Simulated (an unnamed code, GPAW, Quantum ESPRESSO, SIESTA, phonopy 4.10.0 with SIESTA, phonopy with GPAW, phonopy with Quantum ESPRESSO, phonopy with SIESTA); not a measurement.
# LiZrBr3 (Pm-3m): zone-centre modes from displaced atoms, part 2 of 3

Is this structure of LiZrBr3 (Pm-3m) stable at the zone centre, and do the programs agree?

Quantum ESPRESSO 7.5; DFT LDA, scalar-relativistic, plane waves, PseudoDojo norm-conserving pseudopotentials (first level; the others are named where they enter).

So far, highest optical zone-centre mode (no LO-TO term) (cm⁻¹): step 5 (from forces to phonons, Quantum ESPRESSO LDA (own cell)) 266.

The structure was built from a prototype and need not be the compound's stable phase.

### Step 6. The level's own cell, SIESTA LDA DZP

A level has its own equilibrium cell, which is sought here; levels that aren't relaxed below take the first one's cell. Strictly confined atomic orbitals (DZP) keep the basis small; forces then carry an error of the basis and a ripple from the real-space grid.

This step: DFT LDA, numerical atomic orbitals (DZP), PseudoDojo norm-conserving pseudopotentials converted to PSML (SIESTA 5.4.2).

The input, relax.py:

```python
import os
import numpy as np
from ase.io import read, write
from ase.units import Rydberg
from ase.calculators.siesta import Siesta
from ase.calculators.siesta.parameters import Species
from ase.constraints import FixSymmetry
from ase.optimize import BFGS
from ase.filters import FrechetCellFilter

def calculator(label):
    return Siesta(label='siesta', directory=label, command='mpirun -n 4 siesta < PREFIX.fdf > PREFIX.out', xc='PW92', basis_set='DZP',
                  energy_shift=0.02 * Rydberg, mesh_cutoff=800 * Rydberg, spin='non-polarized', pseudo_path=os.path.abspath('pseudo'), symlink_pseudos=True,
                  species=[Species(symbol=e, basis_set='DZP', pseudopotential=e + '.psml') for e in ['Li', 'Zr', 'Br']],
                  fdf_arguments={'kgrid.MonkhorstPack': ['8 0 0 0.0', '0 8 0 0.0', '0 0 8 0.0'], 'SCF.DM.Tolerance': 1e-6, 'MaxSCFIterations': 200, 'SCF.MustConverge': True,
                                 'ElectronicTemperature': '0.1 eV', 'SCF.Mixer.Weight': 0.2, 'SCF.Mixer.History': 8, 'Diag.ParallelOverK': True, 'PAO.Polarization.NonPerturbative': True,
                                 'Grid.CellSampling': ['0.5 0.5 0.0', '0.5 0.0 0.5', '0.0 0.5 0.5']})

atoms = read('POSCAR')
atoms.set_constraint(FixSymmetry(atoms, symprec=1e-3))
atoms.calc = calculator('relax')
opt = BFGS(FrechetCellFilter(atoms), trajectory='relax.traj')
if not opt.run(fmax=0.002, steps=80):
    raise RuntimeError('relaxation not converged')
print('cell', atoms.cell.cellpar().round(4), 'volume per atom', round(atoms.get_volume() / len(atoms), 4))
```

The input, POSCAR:

```
Li Zr Br
 1.0000000000000000
     5.2364914999999996    0.0000000000000000    0.0000000000000000
     0.0000000000000000    5.2364914999999996    0.0000000000000000
     0.0000000000000000    0.0000000000000000    5.2364914999999996
 Li  Zr  Br 
   1   1   3
Direct
  0.0000000000000000  0.0000000000000000  0.0000000000000000
  0.5000000000000000  0.5000000000000000  0.5000000000000000
  0.5000000000000000  0.0000000000000000  0.5000000000000000
  0.5000000000000000  0.5000000000000000  0.0000000000000000
  0.0000000000000000  0.5000000000000000  0.5000000000000000
```

Started as:

```sh
> python relax.py
```

Output:

```text
[clock times left out]
Step          Energy          fmax
BFGS:    0    -2861.413159        0.546368
BFGS:    1    -2861.425473        0.503822
BFGS:    2    -2861.490759        0.044639
BFGS:    3    -2861.491220        0.001893
cell [ 5.1403  5.1403  5.1403 90.     90.     90.    ] volume per atom 27.164
```

The steps of the relaxation:

```
step  energy less that of the first step (eV)  volume (Å³)
   1                                   0.0000       143.59
   2                                  -0.0123       142.92
   3                                  -0.0776       135.21
   4                                  -0.0781       135.82
```

```
conventional cell, symmetrised  before  after  change
                         a (Å)   5.236  5.140  -1.8 %
                         b (Å)   5.236  5.140  -1.8 %
                         c (Å)   5.236  5.140  -1.8 %
              volume (Å³/atom)   28.72  27.16  -5.4 %
```

Final coordinates:

```
CELL_PARAMETERS angstrom
5.14029 0.00000 0.00000
0.00000 5.14029 0.00000
0.00000 0.00000 5.14029
ATOMIC_POSITIONS crystal
Li 0.00000 0.00000 0.00000
Zr 0.50000 0.50000 0.50000
Br 0.50000 0.00000 0.50000
Br 0.50000 0.50000 0.00000
Br 0.00000 0.50000 0.50000
```

Worked out from the results:

| Property | Result |
| --- | --- |
| volume per atom | 27.16 Å³ |

Its volume is 5.4 % below that of the first level, more than one functional should allow: the basis or the potentials of one of the two are at fault.

### Step 7. Forces on displaced atoms, SIESTA LDA DZP (own cell)

The input, forces.py:

```python
import os
import numpy as np
from ase.io import read, write
from ase.units import Rydberg
from ase.calculators.siesta import Siesta
from ase.calculators.siesta.parameters import Species
from glob import glob

def calculator(label):
    return Siesta(label='siesta', directory=label, command='mpirun -n 4 siesta < PREFIX.fdf > PREFIX.out', xc='PW92', basis_set='DZP',
                  energy_shift=0.02 * Rydberg, mesh_cutoff=800 * Rydberg, spin='non-polarized', pseudo_path=os.path.abspath('pseudo'), symlink_pseudos=True,
                  species=[Species(symbol=e, basis_set='DZP', pseudopotential=e + '.psml') for e in ['Li', 'Zr', 'Br']],
                  fdf_arguments={'kgrid.MonkhorstPack': ['8 0 0 0.0', '0 8 0 0.0', '0 0 8 0.0'], 'SCF.DM.Tolerance': 1e-6, 'MaxSCFIterations': 200, 'SCF.MustConverge': True,
                                 'ElectronicTemperature': '0.1 eV', 'SCF.Mixer.Weight': 0.2, 'SCF.Mixer.History': 8, 'Diag.ParallelOverK': True, 'PAO.Polarization.NonPerturbative': True,
                                 'Grid.CellSampling': ['0.5 0.5 0.0', '0.5 0.0 0.5', '0.0 0.5 0.5']})

forces = []
for name in sorted(glob('POSCAR-*')):
    atoms = read(name, format='vasp')
    atoms.calc = calculator(name.replace('POSCAR', 'disp'))
    forces.append(atoms.get_forces())
    print(name, 'energy', round(atoms.get_potential_energy(), 6), 'eV  largest force', round(float(abs(forces[-1]).max()), 5), 'eV/A', flush=True)
np.save('forces.npy', np.array(forces))
```

The input, POSCAR:

```
Li Zr Br
 1.0000000000000000
     5.1402909000000010    0.0000000000000000    0.0000000000000000
     0.0000000000000000    5.1402909000000010    0.0000000000000000
     0.0000000000000000    0.0000000000000000    5.1402909000000010
 Li  Zr  Br 
   1   1   3
Direct
  0.0000000000000000  0.0000000000000000  0.0000000000000000
  0.5000000000000000  0.5000000000000000  0.5000000000000000
  0.5000000000000000  0.0000000000000000  0.5000000000000000
  0.5000000000000000  0.5000000000000000  0.0000000000000000
  0.0000000000000000  0.5000000000000000  0.5000000000000000
```

The input, displace.py:

```python
import phonopy
from phonopy.interface.calculator import read_crystal_structure, write_supercells_with_displacements

cell, info = read_crystal_structure('POSCAR', interface_mode='vasp')
ph = phonopy.Phonopy(cell, supercell_matrix=[1, 1, 1], primitive_matrix='P')
ph.generate_displacements(distance=0.01)
write_supercells_with_displacements('vasp', ph.supercell, ph.supercells_with_displacements)
ph.save('phonopy_disp.yaml')
print(len(ph.supercells_with_displacements), 'displaced supercells of', len(ph.supercell), 'atoms')
```

Started as:

```sh
> python displace.py
> python forces.py
```

Output:

```text
POSCAR-001 energy -2861.405075 eV  largest force 0.00621 eV/A
POSCAR-002 energy -2861.404332 eV  largest force 0.13781 eV/A
POSCAR-003 energy -2861.404646 eV  largest force 0.1097 eV/A
```

Worked out from the results:

```yaml
net_force_left_over_by_displaced_cell: 1.00e-4, 1.00e-4, 3.50e-4 eV/Å
```

The largest force components lie between 0.0062 and 0.14 eV/Å.

### Step 8. From forces to phonons, SIESTA LDA DZP (own cell)

The input, phonons.py:

```python
import numpy as np
import phonopy

ph = phonopy.load('phonopy_disp.yaml', produce_fc=False, is_nac=False)
f = np.load('forces.npy')
ph.forces = f - f.mean(axis=1, keepdims=True)
ph.produce_force_constants()
ph.symmetrize_force_constants()
ph.run_qpoints([[0, 0, 0]])
print('THz', np.round(ph.qpoints.frequencies[0], 3))
ph.set_irreps([0, 0, 0], degeneracy_tolerance=0.05)
ph.show_irreps()
```

Started as:

```sh
> python phonons.py
```

Output:

```text
THz [-4.813 -4.813 -4.813 -0.135 -0.135 -0.135 -0.     0.     0.     2.25
  2.25   2.25   9.059  9.059  9.059]

-------------------------------
  Irreducible representations
-------------------------------
q-point: [0. 0. 0.]
Point group: m-3m
Point group at q-point: m-3m

Original rotation matrices:

     1         2         3         4         5         6
 --------  --------  --------  --------  --------  --------
  1  0  0  -1  0  0   0 -1  0   0  1  0  -1  0  0   1  0  0
  0  1  0   0 -1  0   1  0  0  -1  0  0   0 -1  0   0  1  0
  0  0  1   0  0 -1   0  0  1   0  0 -1   0  0  1   0  0 -1

     7         8         9        10        11        12
 --------  --------  --------  --------  --------  --------
  0  1  0   0 -1  0   1  0  0  -1  0  0   0 -1  0   0  1  0
 -1  0  0   1  0  0   0 -1  0   0  1  0  -1  0  0   1  0  0
  0  0  1   0  0 -1   0  0 -1   0  0  1   0  0 -1   0  0  1

    13        14        15        16        17        18
 --------  --------  --------  --------  --------  --------
 -1  0  0   1  0  0   0  1  0   0 -1  0   0  0  1   0  0 -1
  0  1  0   0 -1  0   1  0  0  -1  0  0   1  0  0  -1  0  0
  0  0 -1   0  0  1   0  0 -1   0  0  1   0  1  0   0 -1  0

    19        20        21        22        23        24
 --------  --------  --------  --------  --------  --------
  0  0  1   0  0 -1   0  0  1   0  0 -1   0  0  1   0  0 -1
  0 -1  0   0  1  0  -1  0  0   1  0  0   0  1  0   0 -1  0
  1  0  0  -1  0  0   0 -1  0   0  1  0  -1  0  0   1  0  0

    25        26        27        28        29        30
 --------  --------  --------  --------  --------  --------
  0  0 -1   0  0  1   0  0 -1   0  0  1   0  0 -1   0  0  1
  1  0  0  -1  0  0   0 -1  0   0  1  0  -1  0  0   1  0  0
  0 -1  0   0  1  0  -1  0  0   1  0  0   0  1  0   0 -1  0

    31        32        33        34        35        36
 --------  --------  --------  --------  --------  --------
  0  0 -1   0  0  1   0  1  0   0 -1  0   1  0  0  -1  0  0
[...]
37        38        39        40        41        42
 --------  --------  --------  --------  --------  --------
[...]
43        44        45        46        47        48
 --------  --------  --------  --------  --------  --------
[...]
Transformation matrix:

 1.000  0.000  0.000
 0.000  1.000  0.000
 0.000  0.000  1.000

Rotation matrices after transformation matrix:

     E         i        C4        S4       C4^2       sgh
 --------  --------  --------  --------  --------  --------
[...]
C4        S4       C4^2       sgh       C2        sgd
 --------  --------  --------  --------  --------  --------
[...]
C4^2       sgh       C2        sgd       C3        S6
 --------  --------  --------  --------  --------  --------
[...]
C2        sgd       C3        S6        C4        S4
 --------  --------  --------  --------  --------  --------
[...]
C3        S6        C2        sgd       C3        S6
 --------  --------  --------  --------  --------  --------
[...]
C4        S4        C3        S6        C4        S4
 --------  --------  --------  --------  --------  --------
[...]
0  1  0   0 -1  0   0  0  1   0  0 -1   0  0  1   0  0 -1
  1  0  0  -1  0  0   1  0  0  -1  0  0   0 -1  0   0  1  0

    C3        S6        C2        sgd       C3        S6
 --------  --------  --------  --------  --------  --------
  0 -1  0   0  1  0  -1  0  0   1  0  0   0 -1  0   0  1  0
  0  0  1   0  0 -1   0  0  1   0  0 -1   0  0 -1   0  0  1
 -1  0  0   1  0  0   0  1  0   0 -1  0   1  0  0  -1  0  0

    C2        sgd       C3        S6        C4        S4
 --------  --------  --------  --------  --------  --------
 -1  0  0   1  0  0   0  1  0   0 -1  0   1  0  0  -1  0  0
  0  0 -1   0  0  1   0  0 -1   0  0  1   0  0 -1   0  0  1
  0 -1  0   0  1  0  -1  0  0   1  0  0   0  1  0   0 -1  0

Character table:

  1 (  -4.813): T1u
    ( 3,   0.0) ( 3, 180.0) ( 1,   0.0) ( 1, 180.0) ( 1, 180.0) ( 1,   0.0)
    ( 1,   0.0) ( 1, 180.0) ( 1, 180.0) ( 1,   0.0) ( 1, 180.0) ( 1,   0.0)
    ( 1, 180.0) ( 1,   0.0) ( 1, 180.0) ( 1,   0.0) ( 0,   0.0) ( 0,   0.0)
    ( 1, 180.0) ( 1,   0.0) ( 0,   0.0) ( 0,   0.0) ( 1,   0.0) ( 1, 180.0)
    ( 0,   0.0) ( 0,   0.0) ( 1, 180.0) ( 1,   0.0) ( 0,   0.0) ( 0,   0.0)
    ( 1,   0.0) ( 1, 180.0) ( 0,   0.0) ( 0,   0.0) ( 1,   0.0) ( 1, 180.0)
    ( 0,   0.0) ( 0,   0.0) ( 1, 180.0) ( 1,   0.0) ( 0,   0.0) ( 0,   0.0)
    ( 1, 180.0) ( 1,   0.0) ( 0,   0.0) ( 0,   0.0) ( 1,   0.0) ( 1, 180.0)

  4 (  -0.135): T2u
    ( 3,   0.0) ( 3, 180.0) ( 1, 180.0) ( 1,   0.0) ( 1, 180.0) ( 1,   0.0)
    ( 1, 180.0) ( 1,   0.0) ( 1, 180.0) ( 1,   0.0) ( 1,   0.0) ( 1, 180.0)
    ( 1, 180.0) ( 1,   0.0) ( 1,   0.0) ( 1, 180.0) ( 0,   0.0) ( 0,   0.0)
    ( 1,   0.0) ( 1, 180.0) ( 0,   0.0) ( 0,   0.0) ( 1, 180.0) ( 1,   0.0)
    ( 0,   0.0) ( 0,   0.0) ( 1,   0.0) ( 1, 180.0) ( 0,   0.0) ( 0,   0.0)
    ( 1, 180.0) ( 1,   0.0) ( 0,   0.0) ( 0,   0.0) ( 1, 180.0) ( 1,   0.0)
    ( 0,   0.0) ( 0,   0.0) ( 1,   0.0) ( 1, 180.0) ( 0,   0.0) ( 0,   0.0)
    ( 1,   0.0) ( 1, 180.0) ( 0,   0.0) ( 0,   0.0) ( 1, 180.0) ( 1,   0.0)

  7 (  -0.000): T1u
[...]
10 (   2.250): T1u
[...]
13 (   9.059): T1u
    ( 3,   0.0) ( 3, 180.0) ( 1,   0.0) ( 1, 180.0) ( 1, 180.0) ( 1,   0.0)
    ( 1,   0.0) ( 1, 180.0) ( 1, 180.0) ( 1,   0.0) ( 1, 180.0) ( 1,   0.0)
    ( 1, 180.0) ( 1,   0.0) ( 1, 180.0) ( 1,   0.0) ( 0,   0.0) ( 0,   0.0)
    ( 1, 180.0) ( 1,   0.0) ( 0,   0.0) ( 0,   0.0) ( 1,   0.0) ( 1, 180.0)
    ( 0,   0.0) ( 0,   0.0) ( 1, 180.0) ( 1,   0.0) ( 0,   0.0) ( 0,   0.0)
    ( 1,   0.0) ( 1, 180.0) ( 0,   0.0) ( 0,   0.0) ( 1,   0.0) ( 1, 180.0)
    ( 0,   0.0) ( 0,   0.0) ( 1, 180.0) ( 1,   0.0) ( 0,   0.0) ( 0,   0.0)
    ( 1, 180.0) ( 1,   0.0) ( 0,   0.0) ( 0,   0.0) ( 1,   0.0) ( 1, 180.0)
```

Worked out from the results:

| Property | Result |
| --- | --- |
| highest optical zone-centre mode (no LO-TO term) | 302.2 cm⁻¹ |
| lowest optical zone-centre mode | -160.5 cm⁻¹ |

No LO-TO term; unit eigenvectors of the mass-weighted matrix. Modes at Γ, with each element's share of the kinetic energy (negative means imaginary):

```
mode  frequency (cm⁻¹)  symmetry  Li %  Zr %  Br %
   1            -160.5       T1u    95     0     5
   2            -160.5       T1u    95     0     5
   3            -160.5       T1u    95     0     5
   4              -4.5       T2u     0     0   100
   5              -4.5       T2u     0     0   100
   6              -4.5       T2u     0     0   100
   7               0.0       T1u     2    27    71
   8               0.0       T1u     2    27    71
   9               0.0       T1u     2    27    71
  10              75.0       T1u     3    30    67
  11              75.0       T1u     3    30    67
  12              75.0       T1u     3    30    67
  13             302.2       T1u     0    43    57
  14             302.2       T1u     0    43    57
  15             302.2       T1u     0    43    57
```

Displacements in mode 1 (-160.5 cm⁻¹), the largest set to 1:
```
Li1  0.00  0.41  1.00
Zr2  0.00  0.00  0.01
Br3  0.00  0.00 -0.05
Br4  0.00 -0.02  0.00
Br5  0.00 -0.02 -0.05
```

Displacements in mode 14 (302.2 cm⁻¹), the largest set to 1:
```
Li1  0.00  0.00  0.03
Zr2  0.00 -0.11 -0.82
Br3  0.00  0.14 -0.03
Br4  0.00  0.00  1.00
Br5  0.00  0.00 -0.03
```

The highest optical mode goes from 266 cm⁻¹ in the first level to 302 cm⁻¹, in a cell 5.4 % smaller, which alone would push it that way.

### Step 9. Side by side: Quantum ESPRESSO LDA PseudoDojo 66 (own cell) and SIESTA LDA DZP (own cell)

Both runs label their modes, so like is set beside like.

Numbers from this step:

| Property | Result |
| --- | --- |
| root-mean-square difference | 28.51 cm⁻¹ |
| largest difference | 42.4 cm⁻¹ |

Optical modes, paired by symmetry label. Frequencies side by side, by row:

```
q (reciprocal lattice)  mode  Quantum ESPRESSO LDA PseudoDojo 66 (own cell) (cm⁻¹)  SIESTA LDA DZP (own cell) (cm⁻¹)
                 0 0 0     1                                                -154.2                            -160.5
                 0 0 0     2                                                -154.2                            -160.5
                 0 0 0     3                                                -154.2                            -160.5
                 0 0 0     7                                                 37.88                             -4.52
                 0 0 0     8                                                 37.88                             -4.52
                 0 0 0     9                                                 37.88                             -4.52
                 0 0 0    10                                                 83.82                             75.05
                 0 0 0    11                                                 83.82                             75.05
                 0 0 0    12                                                 83.82                             75.05
                 0 0 0    13                                                 265.6                             302.2
                 0 0 0    14                                                 265.6                             302.2
                 0 0 0    15                                                 265.6                             302.2
```

The largest difference on the solved modes is 42.4 cm⁻¹, 16 % of the first level's highest frequency, on a mode that goes from 38 to 5i cm⁻¹.

### Step 10. Displaced cells, GPAW LDA szp(dzp)

Atomic orbitals (szp(dzp)) on a grid make a smaller and less complete basis than plane waves.

This step: DFT LDA, scalar-relativistic, numerical atomic orbitals (szp(dzp)), GPAW PAW setups (GPAW 26.7.0).

The input, forces.py:

```python
import os
import numpy as np
from ase.io import read, write
from gpaw import GPAW, FermiDirac
from glob import glob
from ase.parallel import parprint, world

def calculator(label):
    return GPAW(mode='lcao', basis='szp(dzp)', h=0.14, xc='LDA', kpts={'size': (8, 8, 8), 'gamma': True},
                occupations=FermiDirac(0.1), convergence={'density': 1e-7}, maxiter=200, txt=label + '.txt')

forces = []
for name in sorted(glob('POSCAR-*')):
    atoms = read(name, format='vasp')
    atoms.calc = calculator(name.replace('POSCAR', 'disp'))
    forces.append(atoms.get_forces())
    parprint(name, 'energy', round(atoms.get_potential_energy(), 6), 'eV  largest force', round(float(abs(forces[-1]).max()), 5), 'eV/A', flush=True)
if world.rank == 0:
    np.save('forces.npy', np.array(forces))
```

The input, POSCAR:

```
Li Zr Br
 1.0000000000000000
     5.2364914999999996    0.0000000000000000    0.0000000000000000
     0.0000000000000000    5.2364914999999996    0.0000000000000000
     0.0000000000000000    0.0000000000000000    5.2364914999999996
 Li  Zr  Br 
   1   1   3
Direct
  0.0000000000000000  0.0000000000000000  0.0000000000000000
  0.5000000000000000  0.5000000000000000  0.5000000000000000
  0.5000000000000000  0.0000000000000000  0.5000000000000000
  0.5000000000000000  0.5000000000000000  0.0000000000000000
  0.0000000000000000  0.5000000000000000  0.5000000000000000
```

displace.py is that of step 7.

Started as:

```sh
> python displace.py
> mpirun -n 4 gpaw python forces.py
```

Output:

```text
POSCAR-001 energy -19.374103 eV  largest force 0.00454 eV/A
POSCAR-002 energy -19.373457 eV  largest force 0.12225 eV/A
POSCAR-003 energy -19.373717 eV  largest force 0.09611 eV/A
```

Worked out from the results:

```yaml
net_force_left_over_by_displaced_cell: 6.40e-4, 0.00293, 0.00266 eV/Å
```

The largest force components lie between 0.0045 and 0.12 eV/Å; forces this small want a tight SCF. The forces don't sum to zero: up to 0.0029 eV/Å is left over, a ripple of the grid that the frequencies inherit.

(Continued in part 3 of 3.)

[Host names and launcher messages were left out of these logs when they were recorded.]

[Logs are printed without paths, hosts, clocks, repeated set-up lines and the standing remarks that a program may print on its own settings, such as how far it seeks lower states.]

[Hosts, paths, dates, database ids (printed as entryN), source tags and the programs' standing remarks are cut or masked in the printed files.]
